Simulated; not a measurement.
# Calculated records

**Simulated STM of W(100)-(2x1)-Ag surface alloy**

The cell holds 10 atoms: 9 W and 1 Ag. Its edges and angles: a = 6.320 Å, b = 3.160 Å, c = 23.620 Å, α = 90.0°, β = 90.0°, γ = 90.0°. Vacuum lies along c.

```
W Ag
1.0
     6.32000    0.00000    0.00000
     0.00000    3.16000    0.00000
     0.00000    0.00000   23.62000
W Ag
9 1
Direct
  0.00000 0.00000 0.35986
  0.50000 0.00000 0.35986
  0.25000 0.50000 0.42676
  0.75000 0.50000 0.42676
  0.00000 0.00000 0.49029
  0.50000 0.00000 0.49244
  0.24392 0.50000 0.55819
  0.75608 0.50000 0.55819
  0.00000 0.00000 0.61422
  0.50000 0.00000 0.62769
```

```yaml
method: plane-wave DFT, LDA, built-in PAW; Tersoff-Hamann images (and 1 further level or step)
program: unnamed code
settings_of_one_run: cutoff 420 eV, 10×20×1 k-mesh, Fermi-Dirac occupations, smearing width 0.05 eV, surface W(100)-(2x1)-Ag surface alloy, biases (-0.1, -0.5, -1, 0.1, 0.5, 1) V, heights (3, 4.5) Å, PAW set soft 2
cost: 4 runs, 4 min in all on 4 threads of Intel Xeon at 2.60GHz (Ice Lake), shared host (the runs of this entry)
notes: The program’s warnings: xc potential rough in thin density. Windows of 0.1 eV or less hold few states of the mesh, so their images are sensitive to sampling. The in-plane cell was held at the value typed in, not relaxed. Spin-orbit coupling is left out, which matters for the bands of elements this heavy.
work_function: 4.45 eV
filled_states_sample_bias_minus_0p1_v_setpoint_the_mean_density_at_3_a: corrugation 0.16 Å, highest 1.6 Å off the nearest upper atom (W)
filled_states_sample_bias_minus_0p1_v_setpoint_the_mean_density_at_4p5_a: corrugation 0.055 Å, highest over Ag
filled_states_sample_bias_minus_0p5_v_setpoint_the_mean_density_at_3_a: corrugation 0.37 Å, highest over Ag
filled_states_sample_bias_minus_0p5_v_setpoint_the_mean_density_at_4p5_a: corrugation 0.29 Å, highest over Ag
filled_states_sample_bias_minus_1_v_setpoint_the_mean_density_at_3_a: corrugation 0.28 Å, highest over Ag
filled_states_sample_bias_minus_1_v_setpoint_the_mean_density_at_4p5_a: corrugation 0.22 Å, highest over Ag
empty_states_sample_bias_plus_0p1_v_setpoint_the_mean_density_at_3_a: corrugation 0.31 Å, highest 1.6 Å off the nearest upper atom (W)
empty_states_sample_bias_plus_0p1_v_setpoint_the_mean_density_at_4p5_a: corrugation 0.18 Å, highest 1.6 Å off the nearest upper atom (W)
empty_states_sample_bias_plus_0p5_v_setpoint_the_mean_density_at_3_a: corrugation 0.55 Å, highest over W
empty_states_sample_bias_plus_0p5_v_setpoint_the_mean_density_at_4p5_a: corrugation 0.42 Å, highest over W
empty_states_sample_bias_plus_1_v_setpoint_the_mean_density_at_3_a: corrugation 0.97 Å, highest over W
empty_states_sample_bias_plus_1_v_setpoint_the_mean_density_at_4p5_a: corrugation 0.63 Å, highest over W
```

The bright spots lie over a site between the upper atoms or, by bias and height, over Ag in the filled states and over a site between the upper atoms or, by bias and height, over W in the empty states, with corrugations from 0.055 to 0.97 Å. Between 3 and 5 Å the density falls as exp(−2κz) with κ from 1.04 to 1.24 Å⁻¹, so the current drops by a factor of 8.0 to 12 per ångström.

[Logs are printed without paths, hosts, clocks, repeated set-up lines and the standing remarks that a program may print on its own settings, such as how far it seeks lower states.]

[Hosts, paths, dates, database ids (printed as entryN), source tags and the programs' standing remarks are cut or masked in the printed files.]
